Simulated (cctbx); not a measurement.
# Resonant diffraction in TiAl2CrIr2

Space group Amm2 (no. 38), a = 3.5840 Å, b = 16.4110 Å, c = 9.4820 Å, α = 90.00°, β = 90.00°, γ = 90.00°.

```csv
atom,mult.,x,y,z,Ueq (Å²)
Ir1,4,1/2,0.0945,0.3720,0.0032
Ir2,4,1/2,0.2651,0.4507,0.0030
Ir3,4,1/2,0.1348,0.6777,0.0043
Cr1,2,0,0,0.1665,0.0075
Cr2,4,0,0.5839,0.4174,0.0075
Ti1,4,0,0.7949,0.2092,0.0063
Ti2,2,0,0,0.5863,0.0057
Al1,4,0,0.1639,0.5029,0.0131
Al2,4,1/2,0.3955,0.5967,0.0088
Al3,2,1/2,0,0.7988,0.0076
Al4,2,1/2,0,0.0016,0.0088
```

This is a model crystal, built by substitution and not relaxed, with assumed displacement parameters.

Calculated with cctbx: free-atom f′ and f″ from the Sasaki tables, no fine structure; amplitudes in electrons.

```csv
E (eV),F 0 1 3,F 0 3 1,F 1 1 1,F 0 3 3
4366,281.6,149.8,180.5,243.2
4716,284.7,154.3,181.0,244.5
4846,286.7,157.7,181.6,245.7
4906,288.4,161.1,182.4,247.1
4936,290.1,164.6,183.3,248.6
4951,291.7,167.9,184.2,250.1
4958,293.1,170.9,185.1,251.4
4962,294.7,174.0,186.0,252.8
4970,302.1,175.2,185.1,251.9
4974,300.1,171.0,183.9,249.9
4981,298.5,167.4,182.8,248.3
4996,296.8,163.8,181.7,246.6
5026,295.0,159.8,180.4,244.7
5116,292.8,154.7,178.6,242.2
5366,290.8,149.2,175.8,238.9
```

**Question.** Which edge is crossed, and why do the reflections move as they do?

The K edge of Ti. The edge is at 4966 eV. f′ of Ti falls from -3.5 e at 4846 eV to -7.1 e at 4 eV below it, and f″ steps from 0.44 to 4.00 e across it. Over that approach |F| changes by +3 % (0 1 3), +10 % (0 3 1), +2 % (1 1 1) and +3 % (0 3 3): a reflection falls where Ti scatters in phase with the total and rises where it scatters against it; it hardly moves where the Ti term is small or cancels by symmetry or lies in quadrature to the total. The f″ term interferes with the normal scattering with opposite sign for the two Friedel mates. The largest Friedel difference in the scan is 15.1 % of the mean (0 3 1, at 4366 eV).

Cost of the run (cctbx, resonant scattering, TiAl2CrIr2): 0.35 s of wall time on 1 thread of Arm Neoverse N1, shared host.

[Logs are printed without paths, hosts, clocks, repeated set-up lines and the standing remarks that a program may print on its own settings, such as how far it seeks lower states.]
